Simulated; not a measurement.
Entries from a set of simulations; values are calculated unless marked as measured.

## Simulated STM of Cu(110)-(3x1)-Tl surface alloy

The cell holds 15 atoms: 14 Cu and 1 Tl. Cell: a = 3.610 Å, b = 7.658 Å, c = 22.613 Å, α = 90.0°, β = 90.0°, γ = 90.0°. Vacuum lies along c.

```
method                                                                 : plane-wave DFT, PBE, built-in PAW; Tersoff-Hamann images (and 1 further level or step)
program                                                                : unnamed code
settings of one run                                                    : cutoff 420 eV, 16×8×1 k-mesh, Fermi-Dirac occupations, smearing width 0.05 eV, surface Cu(110)-(3x1)-Tl surface alloy, biases (-0.05, -0.4, -1.2, 0.05, 0.4, 1.2) V, heights (3.5) Å
cost                                                                   : 4 runs, 26 min in all on 4 threads of Arm Neoverse N1, shared host (the runs of this entry)
notes                                                                  : The program’s warnings: xc potential rough in thin density. Windows of 0.1 eV or less hold few states of the mesh, so their images are sensitive to sampling. The in-plane cell was held at the value typed in, not relaxed. Spin-orbit coupling is left out, which matters for the bands of elements this heavy.
work function                                                          : 4.15 eV
filled states, sample bias -0.05 V, setpoint the mean density at 3.5 Å : corrugation 1.3 Å, highest over Tl
filled states, sample bias -0.4 V, setpoint the mean density at 3.5 Å  : corrugation 1.4 Å, highest over Tl
filled states, sample bias -1.2 V, setpoint the mean density at 3.5 Å  : corrugation 1.1 Å, highest over Tl
empty states, sample bias +0.05 V, setpoint the mean density at 3.5 Å  : corrugation 2.4 Å, highest over Tl
empty states, sample bias +0.4 V, setpoint the mean density at 3.5 Å   : corrugation 1.2 Å, highest over Tl
empty states, sample bias +1.2 V, setpoint the mean density at 3.5 Å   : corrugation 0.90 Å, highest over Tl
```

The bright spots lie over Tl in the filled states and over Tl in the empty states, with corrugations from 0.90 to 2.4 Å. Between 3 and 5 Å the density falls as exp(−2κz) with κ from 1.04 to 1.14 Å⁻¹, so the current drops by a factor of 8.0 to 9.8 per ångström.

[Logs are printed without paths, hosts, clocks, repeated set-up lines and the standing remarks that a program may print on its own settings, such as how far it seeks lower states.]

[Hosts, paths, dates, database ids (printed as entryN), source tags and the programs' standing remarks are cut or masked in the printed files.]
